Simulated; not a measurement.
# Calculated records

```
1T-MgBr2 antidot lattice, bare edges (29 atoms): support functions against a ref
1.0
    11.46000    0.00000    0.00000
     0.00000   13.23287    0.00000
     0.00000    0.00000   15.00000
Mg Br
11 18
Direct
  0.00099 0.99934 0.49995
  0.16464 0.25159 0.50130
  0.00256 0.49949 0.50012
  0.16444 0.74913 0.49952
  0.33321 0.99630 0.50123
  0.50258 0.25054 0.49932
  0.49880 0.75238 0.50058
  0.66839 0.99964 0.50042
  0.83307 0.24844 0.49994
  0.66729 0.49989 0.50036
  0.83251 0.74827 0.50076
  0.00094 0.16786 0.60024
  0.16448 0.08380 0.39967
  0.00092 0.33548 0.39893
  0.99962 0.66631 0.60082
  0.16690 0.91644 0.60168
  0.00126 0.83127 0.40117
  0.33166 0.16834 0.60006
  0.49829 0.08167 0.39925
  0.50042 0.91729 0.60003
  0.33505 0.83403 0.40078
  0.66434 0.16438 0.60112
  0.83228 0.08152 0.39777
  0.83187 0.41541 0.59927
  0.66763 0.33233 0.39999
  0.66522 0.66454 0.60056
  0.83375 0.58347 0.40229
  0.83309 0.91723 0.60049
  0.66481 0.83273 0.40166
# method: Kohn-Sham DFT, PBE, PAW (set soft_2), plane waves (and 2 further levels or steps)
# program: unnamed code
# settings of one run: cutoff 420 eV, 1×1×1 k-mesh, Gaussian occupations, smearing width 0.025 eV, threads 4, repeats 1×1×1
# cost: 9 runs, 4.4 min in all on 4 threads of Arm Neoverse V2, shared host (the runs of this entry)
# notes: One k-point samples the zone, so gaps and level spacings can miss the band edges. The program’s warnings: xc potential rough in thin density. 2 levels are partly filled by over 2 % (at Γ alone), and the list of levels jumps by 3.1 eV between -3.92 and -0.84 eV: the Fermi level sits among few, sparse states, as at a band edge, among defect levels or in a metal whose levels bunch into shells on a coarse mesh. The geometry was built by rule, was displaced at random and isn’t relaxed at this level: its force components are 0.18 eV/Å r.m.s. Beside vacuum, support functions can miss their usual error bounds without a warning. [rest of the remark cut]
# free energy per atom: -2458.3921 eV/atom
# r.m.s. force component: 0.184 eV/Å
# potential in mid-vacuum, over the Fermi level: 3.44 eV
# wall time of the 9 DFT runs: 4.4 min
```

[Logs are printed without paths, hosts, clocks, repeated set-up lines and the standing remarks that a program may print on its own settings, such as how far it seeks lower states.]

[Hosts, paths, dates, database ids (printed as entryN), source tags and the programs' standing remarks are cut or masked in the printed files.]
